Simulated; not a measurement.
# Gaps and decay in RbMgF3/KZnF3 stacks, part 5 of 5

Wanted: band edges and complex bands along the stacking of RbMgF3/KZnF3. The crystals are RbMgF3 perovskite(001) and KZnF3 perovskite(001), on a common net of side 4.12 Å (+0.0 % and +0.0 % against typed lattice constants near PBE's). Layer spacings come from each crystal relaxed along the normal on that net, and the joins take the mean spacing. The stacks are then relaxed. The first steps treat the bulk crystals alone. LDA has lattice constants of its own, so the true strain differs.

LDA DFT, plane waves, PAW files (the session's first sound run).

So far. Step 10 (Band edges of the superlattice, atomic layers of each …): Between step 7 and this run (10 atoms and atomic layers of each crystal 2×2) the value for the gap on the k-mesh moves from 4.35 eV to 4.66 eV.

The structure was built from a prototype and need not be the compound's stable phase.

### 11. Minibands and complex bands along the stacking, atomic layers of each crystal 2×2, k-mesh 6×6×4

This step: LDA DFT, plane waves, PAW files; complex bands by layer matching along the plane's normal.

The whole cell is now the period, so open channels are minibands and Im kz is the decay through the stack.

Input file input.yaml:

```yaml
crystal:
  lattice:
    - [4.12, 0.0, 0.0]
    - [0.0, 4.12, 0.0]
    - [0.0, 0.0, 7.7715314905]
  atoms:
    - { symbol: F, position: [0.5, 0.0, -0.0046319626] }
    - { symbol: F, position: [0.0, 0.5, -0.0046319626] }
    - { symbol: Mg, position: [0.5, 0.5, -0.001933916] }
    - { symbol: F, position: [0.5, 0.5, 0.2482090152] }
    - { symbol: Rb, position: [0.0, 0.0, 0.2520821759] }
    - { symbol: F, position: [0.5, 0.0, 0.5059695663] }
    - { symbol: F, position: [0.0, 0.5, 0.5059695663] }
    - { symbol: Zn, position: [0.5, 0.5, 0.5018995569] }
    - { symbol: F, position: [0.5, 0.5, 0.7519172984] }
    - { symbol: K, position: [0.0, 0.0, 0.7486435043] }
kpoints:
  mp_grid: { grid: [6, 6, 4] }
scf:
  occupations: { method: fixed }
  max_iter: 120
hamiltonian:
  xc: lda
output:
  eigenvalues: true
  transmission:
    leads: [[0, 0]]
    kpoints: [[0.0, 0.0], [-0.5, -0.5]]
    e_range: [-1.5, 6.16]
    de: 0.11
```

Launch:

```
> dft run input.yaml --threads 8 --pin off --max-ram 20480MiB --backend cpu --events-out ev --progress --plain --runs-dir out
```

Numbers of over 12 decimals in the logs are rounded to 6 here.

What it wrote:

```text
[...]
Crystal: 10 atoms, lattice volume = 131.917 Å³
Basis set: ecut = 420 eV, 2561 PW (Γ)
Bands: 51, of which v1, the nominal top of the filled ones, is band 41 counted from 1 (40 counted from 0)
Symmetry: 8 space group operations
[...]
k-points: 30 of 144 (time reversal used)
[...]
SCF iter   1: F=—  HF=-14590.435928 eV  |F-HF|=—  |Δ(HF+E_count)|=         —  Δρ=2.02e-2  dr2=3.74e-1  ethr=1.77e-3  ⟨swp⟩=4.9  Hψ=5242  notcnv=0  defer=229
[...]
SCF iter   8: F=-14590.319034 eV  HF=-14590.319034 eV  |F-HF|=3.06e-8  |Δ(HF+E_count)|=   4.26e-7  Δρ=9.63e-6  dr2=9.44e-8  ethr=1.22e-10  ⟨swp⟩=11.8  Hψ=7753  notcnv=0
SCF 1 converged in 8 iterations: F = -14590.319034 eV  dr2 = 9.44e-8
[...]
transmission: 13 of 26 steps passed
transmission: 26 of 26 steps passed
SCF converged after 8 iterations
Free energy (F): -14590.319034 eV
[...]
Internal energy: -14590.319034 eV  (E = F + TS)
E sigma→0 (E₀):  -14590.319034 eV
Fermi energy:    3.890996 eV
[...]
--- Band table (eV; the first three rows and the last of 30) ---
  k-point 0: bands = [... 37 lower, 2.2095, 2.4440, 2.4527, 2.4527, 8.5513, 11.7601, 12.2544, 12.5319, ... 6 higher]
  k-point 1: bands = [... 37 lower, 2.2042, 2.3732, 2.4518, 2.4518, 8.7925, 11.2018, 12.4950, 12.6858, ... 6 higher]
  k-point 2: bands = [... 37 lower, 2.2271, 2.3208, 2.4544, 2.4544, 9.1142, 10.7009, 12.8389, 12.9319, ... 6 higher]
  k-point 29: bands = [... 37 lower, 2.6050, 2.7424, 3.3491, 3.8910, 12.0847, 12.8332, 12.8911, 12.8911, ... 6 higher]
--- Transmission ---
  basis      : 145 plane waves across, 13 finite elements along
  points     : 2, as listed
[...]
channels       : 0.000000e0 a spin
[...]
slowest decay  : 0.4547 /Å at (0.0000, 0.0000)
```

The job ended after 7.9 s (8 threads of Arm Neoverse V2, shared host; peak memory 0.98 GiB; 56 s of CPU time).

Numbers from this step:

```
decay constant at the filling level, zone centre          : 0.4547 Å⁻¹
decay constant at the filling level, slowest listed point : 0.4547 Å⁻¹
```

Lower lead, k parallel (0, 0); values up to 1.5 1/Å, a degenerate pair printed once or twice; energies at which all values exceed this have no row. Im kz of the slowest decaying states against energy, zero at the highest filled level on the SCF mesh:

| energy (eV) | decay 1 (Å⁻¹) | decay 2 (Å⁻¹) | decay 3 (Å⁻¹) | decay 4 (Å⁻¹) |
| --- | --- | --- | --- | --- |
| -1.500 | 0.279 | 0.347 | 0.434 | 1.01 |
| -0.950 | 0.342 | 0.575 | 0.597 | 0.649 |
| -0.510 | 0.414 | 0.656 | 0.738 | 0.752 |
| 0.040 | 0.460 | 0.717 | 0.826 | 0.857 |
| 0.480 | 0.479 | 0.747 | 0.866 | 0.898 |
| 1.030 | 0.487 | 0.770 | 0.862 | 0.903 |
| 1.470 | 0.484 | 0.781 | 0.837 | 0.925 |
| 2.020 | 0.469 | 0.786 | 0.809 | 0.947 |
| 2.460 | 0.449 | 0.785 | 0.788 | 0.960 |
| 3.010 | 0.411 | 0.760 | 0.778 | 0.972 |
| 3.450 | 0.368 | 0.736 | 0.769 | 0.954 |
| 4.000 | 0.288 | 0.704 | 0.752 | 0.928 |
| 4.550 | 0.127 | 0.668 | 0.729 | 0.902 |
| 4.990 | 0.636 | 0.707 | 0.881 | 0.986 |
| 5.540 | 0.136 | 0.591 | 0.672 | 0.852 |
| 5.980 | 0.161 | 0.551 | 0.640 | 0.827 |

Lower lead, k parallel (-0.5, -0.5); values up to 1.5 1/Å, a degenerate pair printed once or twice; energies at which all values exceed this have no row. Table of Im kz of the slowest decaying states by energy, zero at the highest filled level on the SCF mesh:

| energy (eV) | decay 1 (Å⁻¹) | decay 2 (Å⁻¹) | decay 3 (Å⁻¹) | decay 4 (Å⁻¹) |
| --- | --- | --- | --- | --- |
| -1.50 | 0.358 | 0.384 | 0.821 | 0.932 |
| -1.17 | 0.0733 | 0.382 | 0.477 | 0.510 |
| -0.84 | 0.338 | 0.355 | 0.601 | 0.976 |
| -0.62 | 0.223 | 0.439 | 0.648 | 1.08 |
| -0.29 | 0.345 | 0.526 | 0.706 | 1.17 |
| 0.04 | 0.497 | 0.590 | 0.756 | 1.19 |
| 0.37 | 0.587 | 0.638 | 0.800 | 1.21 |
| 0.59 | 0.633 | 0.664 | 0.827 | 1.22 |
| 0.92 | 0.689 | 0.696 | 0.863 | 1.20 |
| 1.25 | 0.720 | 0.735 | 0.896 | 1.18 |
| 1.58 | 0.739 | 0.773 | 0.925 | 1.17 |
| 1.80 | 0.749 | 0.794 | 0.943 | 1.16 |
| 2.13 | 0.760 | 0.820 | 0.967 | 1.15 |
| 2.46 | 0.766 | 0.840 | 0.987 | 1.14 |
| 2.79 | 0.769 | 0.854 | 1.00 | 1.14 |
| 3.01 | 0.769 | 0.861 | 1.01 | 1.13 |
| 3.34 | 0.767 | 0.869 | 1.02 | 1.12 |
| 3.67 | 0.761 | 0.872 | 1.01 | 1.11 |
| 4.00 | 0.752 | 0.872 | 0.991 | 1.10 |
| 4.22 | 0.744 | 0.870 | 0.974 | 1.10 |
| 4.55 | 0.730 | 0.866 | 0.945 | 1.09 |
| 4.88 | 0.713 | 0.859 | 0.914 | 1.09 |
| 5.21 | 0.693 | 0.850 | 0.881 | 1.09 |
| 5.43 | 0.678 | 0.844 | 0.859 | 1.09 |
| 5.76 | 0.652 | 0.825 | 0.833 | 1.09 |
| 6.09 | 0.623 | 0.791 | 0.822 | 1.08 |

At the listed wavevectors the last open channel is at -0.51 eV and the next at +4.66 eV on the grid, wider than the gap, since narrow bands can fall between grid energies. At +2.35 eV, the grid energy nearest the filling level (the middle of the gap on the SCF mesh), the slowest state at the listed wavevectors decays with κ = 0.455 Å⁻¹, its amplitude falling by e over 2.2 Å.

### 12. Relaxation, stack RbMgF3 2 / KZnF3 8, atomic layers of each crystal 2×8

This step: LDA DFT, plane waves, PAW files.

System of this step: RbMgF3 (2) / KZnF3 (8). The cell holds 25 atoms: 15 F, 1 Mg, 1 Rb, 4 Zn and 4 K. Its edges and angles: a = 4.120 Å, b = 4.120 Å, c = 19.396 Å, α = 90.0°, β = 90.0°, γ = 90.0°. Regions: 0: RbMgF3, 5 atoms (3 F, 1 Mg and 1 Rb); 1: KZnF3, 20 atoms (12 F, 4 Zn and 4 K). The structure's axis is c.

The stack is relaxed at a fixed cell, since the spacings at the joins were only estimated. The total length stays as laid.

Input file input.yaml:

```yaml
crystal:
  lattice:
    - [4.12, 0.0, 0.0]
    - [0.0, 4.12, 0.0]
    - [0.0, 0.0, 19.3962550489]
  atoms:
    - { symbol: F, position: [0.5, 0.0, 0.0] }
    - { symbol: F, position: [0.0, 0.5, 0.0] }
    - { symbol: Mg, position: [0.5, 0.5, 0.0] }
    - { symbol: F, position: [0.5, 0.5, 0.1004478346] }
    - { symbol: Rb, position: [0.0, 0.0, 0.1004478346] }
    - { symbol: F, position: [0.5, 0.0, 0.2006157726] }
    - { symbol: F, position: [0.0, 0.5, 0.2006157726] }
    - { symbol: Zn, position: [0.5, 0.5, 0.2006157726] }
    - { symbol: F, position: [0.5, 0.5, 0.3005038139] }
    - { symbol: K, position: [0.0, 0.0, 0.3005038139] }
    - { symbol: F, position: [0.5, 0.0, 0.4003918553] }
    - { symbol: F, position: [0.0, 0.5, 0.4003918553] }
    - { symbol: Zn, position: [0.5, 0.5, 0.4003918553] }
    - { symbol: F, position: [0.5, 0.5, 0.5002798966] }
    - { symbol: K, position: [0.0, 0.0, 0.5002798966] }
    - { symbol: F, position: [0.5, 0.0, 0.600167938] }
    - { symbol: F, position: [0.0, 0.5, 0.600167938] }
    - { symbol: Zn, position: [0.5, 0.5, 0.600167938] }
    - { symbol: F, position: [0.5, 0.5, 0.7000559793] }
    - { symbol: K, position: [0.0, 0.0, 0.7000559793] }
    - { symbol: F, position: [0.5, 0.0, 0.7999440207] }
    - { symbol: F, position: [0.0, 0.5, 0.7999440207] }
    - { symbol: Zn, position: [0.5, 0.5, 0.7999440207] }
    - { symbol: F, position: [0.5, 0.5, 0.899832062] }
    - { symbol: K, position: [0.0, 0.0, 0.899832062] }
kpoints:
  mp_grid: { grid: [6, 6, 2] }
scf:
  occupations: { method: fixed }
  max_iter: 120
hamiltonian:
  xc: lda
output:
  eigenvalues: false
  forces: true
relax:
  f_tol: 0.02
  max_steps: 40
```

What it wrote:

```text
[...]
Crystal: 25 atoms, lattice volume = 329.240 Å³
Basis set: ecut = 420 eV, 6417 PW (Γ)
Bands: 129, of which v1, the nominal top of the filled ones, is band 104 counted from 1 (103 counted from 0)
Symmetry: 8 space group operations
[...]
k-points: 20 of 72
[...]
- { symbol: K, position: [0, 0.0, 0.500681] }
[...]
- { symbol: Zn, position: [0.5, 0.5, 0.600558] }
    - { symbol: F, position: [0.5, 0.5, 0.700522] }
    - { symbol: K, position: [0, 0.0, 0.700205] }
    - { symbol: F, position: [0.5, 0.0, 0.800156] }
    - { symbol: F, position: [0, 0.5, 0.800156] }
    - { symbol: Zn, position: [0.5, 0.5, 0.800589] }
    - { symbol: F, position: [0.5, 0.5, 0.900305] }
    - { symbol: K, position: [0, 0.0, 0.898004] }
[...]
[key lines of the parts left out:]
SCF converged after 3 iterations
Free energy (F): -35975.372032 eV
Fermi energy:    4.004441 eV
```

Run time: 39 s. Hardware: 8 threads; peak memory 1.9 GiB; 5 min of CPU time.

The steps of the relaxation:

| step | energy less that of the first step (eV) | largest force component (eV/Å) |
| --- | --- | --- |
| 1 | 0.0000 | 0.3134 |
| 2 | -0.0117 | 0.1936 |
| 3 | -0.0191 | 0.1197 |
| 4 | -0.0204 | 0.0747 |
| 5 | -0.0209 | 0.0024 |
| 6 | -0.0209 | 0.0024 |

The run keeps the 8 symmetry operations that it works with, so distortions that break them were not tested.

The atoms that moved most (Å):

| atom | dx | dy | dz | length |
| --- | --- | --- | --- | --- |
| F1 | 0.000 | 0.000 | -0.047 | 0.047 |
| F2 | 0.000 | 0.000 | -0.047 | 0.047 |
| K25 | 0.000 | 0.000 | -0.035 | 0.035 |
| F7 | 0.000 | 0.000 | 0.034 | 0.034 |
| F6 | 0.000 | 0.000 | 0.034 | 0.034 |
| F4 | 0.000 | 0.000 | -0.031 | 0.031 |
| Mg3 | 0.000 | 0.000 | -0.023 | 0.023 |
| K10 | 0.000 | 0.000 | 0.022 | 0.022 |

The largest force component on a free atom ends at 0.0024 eV/Å.

### 13. Band edges of the superlattice, atomic layers of each crystal 2×8, k-mesh 6×6×2

Another period, with its own band edges.

Input file input.yaml:

```yaml
crystal:
  lattice:
    - [4.12, 0.0, 0.0]
    - [0.0, 4.12, 0.0]
    - [0.0, 0.0, 19.3962550489]
  atoms:
    - { symbol: F, position: [0.5, 0.0, -0.0023993353] }
    - { symbol: F, position: [0.0, 0.5, -0.0023993353] }
    - { symbol: Mg, position: [0.5, 0.5, -0.0012067962] }
    - { symbol: F, position: [0.5, 0.5, 0.098867046] }
    - { symbol: Rb, position: [0.0, 0.0, 0.1005956476] }
    - { symbol: F, position: [0.5, 0.0, 0.2023442181] }
    - { symbol: F, position: [0.0, 0.5, 0.2023442181] }
    - { symbol: Zn, position: [0.5, 0.5, 0.2002805668] }
    - { symbol: F, position: [0.5, 0.5, 0.3006013877] }
    - { symbol: K, position: [0.0, 0.0, 0.3016336333] }
    - { symbol: F, position: [0.5, 0.0, 0.4007806712] }
    - { symbol: F, position: [0.0, 0.5, 0.4007806712] }
    - { symbol: Zn, position: [0.5, 0.5, 0.4005713881] }
    - { symbol: F, position: [0.5, 0.5, 0.5005863747] }
    - { symbol: K, position: [0.0, 0.0, 0.5006810934] }
    - { symbol: F, position: [0.5, 0.0, 0.6005214093] }
    - { symbol: F, position: [0.0, 0.5, 0.6005214093] }
    - { symbol: Zn, position: [0.5, 0.5, 0.6005580481] }
    - { symbol: F, position: [0.5, 0.5, 0.7005218511] }
    - { symbol: K, position: [0.0, 0.0, 0.7002048408] }
    - { symbol: F, position: [0.5, 0.0, 0.8001559151] }
    - { symbol: F, position: [0.0, 0.5, 0.8001559151] }
    - { symbol: Zn, position: [0.5, 0.5, 0.8005885232] }
    - { symbol: F, position: [0.5, 0.5, 0.9003048186] }
    - { symbol: K, position: [0.0, 0.0, 0.8980037523] }
kpoints:
  mp_grid: { grid: [6, 6, 2] }
  band_path: { path: [VBM, CBM], npoints: 24 }
scf:
  occupations: { method: fixed }
  max_iter: 120
hamiltonian:
  xc: lda
output:
  eigenvalues: true
  write_potential: true
  write_density: true
  volumetric_format: npy
```

What it wrote:

```text
[...]
Crystal: 25 atoms, lattice volume = 329.240 Å³
Basis set: ecut = 420 eV, 6417 PW (Γ)
Bands: 129, of which v1, the nominal top of the filled ones, is band 104 counted from 1 (103 counted from 0)
Symmetry: 8 space group operations
[...]
k-points: 20 of 72
[...]
--- Band table (eV; the first three rows and the last of 20) ---
  k-point 0: bands = [... 100 lower, 2.2398, 2.2946, 2.2946, 2.3295, 7.8367, 8.5262, 9.0770, 10.2857, ... 21 higher]
  k-point 1: bands = [... 100 lower, 2.2350, 2.2928, 2.2928, 2.3232, 7.9008, 8.3247, 9.3919, 9.9787, ... 21 higher]
  k-point 2: bands = [... 100 lower, 2.3375, 2.6214, 2.7615, 2.9288, 8.3379, 8.9249, 9.4514, 10.5337, ... 21 higher]
  k-point 19: bands = [... 100 lower, 3.8154, 3.8184, 3.8234, 4.0044, 11.8131, 11.9192, 12.0766, 12.1954, ... 21 higher]
[key lines of the parts left out:]
SCF converged after 9 iterations
Free energy (F): -35975.372032 eV
Fermi energy:    4.004438 eV
```

Elapsed: 1.9 min, on 8 threads; peak memory 2.7 GiB.

The searched edges give 3.83 eV, as on the mesh.

For the gap on the k-mesh, step 7 gave 4.35 eV; this run, with 25 atoms and atomic layers of each crystal 2×8, gives 3.83 eV.

### 14. Minibands and complex bands along the stacking, atomic layers of each crystal 2×8

This step: LDA DFT, plane waves, PAW files; complex bands by layer matching along the plane's normal.

The whole cell is now the period, so open channels are minibands and Im kz is the decay through the stack.

Changes to input.yaml since step 13:

```diff
@@ -33,3 +33,2 @@
   mp_grid: { grid: [6, 6, 2] }
-  band_path: { path: [VBM, CBM], npoints: 24 }
 scf:
@@ -41,4 +40,6 @@
   eigenvalues: true
-  write_potential: true
-  write_density: true
-  volumetric_format: npy
+  transmission:
+    leads: [[0, 0]]
+    kpoints: [[0.0, 0.0], [-0.5, -0.5]]
+    e_range: [-1.5, 5.33]
+    de: 0.1
```

What it wrote:

```text
[...]
Crystal: 25 atoms, lattice volume = 329.240 Å³
Basis set: ecut = 420 eV, 6417 PW (Γ)
Bands: 129, of which v1, the nominal top of the filled ones, is band 104 counted from 1 (103 counted from 0)
Symmetry: 8 space group operations
[...]
k-points: 20 of 72
[...]
k-point 19: bands = [... 100 lower, 3.8154, 3.8184, 3.8234, 4.0044, 11.8131, 11.9192, 12.0766, 12.1954, ... 21 higher]
--- Transmission ---
  basis      : 145 plane waves across, 31 finite elements along
  points     : 2, as listed
[...]
crystal 0  : F15K4Zn4Mg1Rb1, at the sites [0, 0], period 19.3963 Å: whole cells are its period
[...]
channels       : 0.000000e0 a spin
[...]
slowest decay  : 0.4272 /Å at (0.0000, 0.0000)
[key lines of the parts left out:]
SCF converged after 9 iterations
Free energy (F): -35975.372032 eV
Fermi energy:    4.004438 eV
```

Run time: 26 s. Hardware: 8 threads; peak memory 2 GiB; 3.1 min of CPU time.

At the listed wavevectors the last open channel is at -1.20 eV and the next at +4.40 eV on the grid, wider than the gap, since narrow bands can fall between grid energies. At +1.90 eV, the grid energy nearest the filling level (the middle of the gap on the SCF mesh), the slowest state at the listed wavevectors decays with κ = 0.427 Å⁻¹, its amplitude falling by e over 2.3 Å.

### 15. Results

```json
{
  "gap, 8+4 layers": "4.35 eV",
  "gap, 2+2 layers": "4.66 eV",
  "gap, 2+8 layers": "3.83 eV",
  "least decay at +2.20 eV, listed points, 8+4 layers": "0.470 Å⁻¹",
  "least decay at +2.35 eV, listed points, 2+2 layers": "0.455 Å⁻¹",
  "least decay at +1.90 eV, listed points, 2+8 layers": "0.427 Å⁻¹"
}
```

The gap is smallest for 2+8 layers and largest for 2+2, a spread of 0.83 eV (3.83 to 4.66 eV). Only the second crystal's layer differs between these two. Thickening the second crystal alone, from 2 to 8 planes, takes the gap from 4.66 to 3.83 eV. A semilocal functional narrows gaps.

[Logs are printed without paths, hosts, clocks, repeated set-up lines and the standing remarks that a program may print on its own settings, such as how far it seeks lower states.]

[Hosts, paths, dates, database ids (printed as entryN), source tags and the programs' standing remarks are cut or masked in the printed files.]
